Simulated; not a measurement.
Computed results, one entry a study.

## Sc in Cu(111), 2x2: scattering by a point defect

The cell holds 44 atoms: 43 Cu and 1 Sc. Cell: a = 5.112 Å, b = 5.112 Å, c = 23.005 Å, α = 86.8°, β = 93.2°, γ = 120.0°. It derives from Cu. Regions: lead, 24 atoms (24 Cu); scattering region, 20 atoms (19 Cu and 1 Sc). The structure is stacked along c, and the current runs across the ab planes.

* method: plane-wave DFT, PBE, PAW files; relaxation with the lead's layers held; PAW set soft_1 (and 2 further levels or steps)
* program: unnamed code
* settings of one run: cutoff 420 eV, 5×5×1 k-mesh, Fermi-Dirac occupations, smearing width 0.1 eV, face Cu(111), defect Sc, site substitutional, lateral cell 2x2, PAW set soft 1
* cost: 3 runs, 8.5 min in all on 4 threads of Intel Xeon Platinum 8488C (Sapphire Rapids), shared host (the runs of this entry)
* share of channels that pass, rigid: 0.669
* area resistance, rigid: 0.461 fΩ m²
* resistivity per at.% from the area resistance, times 3/4, rigid: 6.62 µΩ cm
* share of channels that pass, relaxed: 0.712
* area resistance, relaxed: 0.367 fΩ m²
* resistivity per at.% from the area resistance, times 3/4, relaxed: 5.28 µΩ cm

The plane of defects adds 0.37 fΩ m². Scaled to one atomic per cent that is 7.0 µΩ cm as it stands and 5.3 with the factor 3/4 for isotropic scattering on a spherical Fermi surface; with the reflection in place of the resistance taken as linear in the density it would be 3.8. These are rough estimates of the dilute value, not bounds. One Sc in each 2x2 cell reflects 29 % of the lead's channels.

[Hosts, paths, dates, database ids (printed as entryN), source tags and the programs' standing remarks are cut or masked in the printed files.]
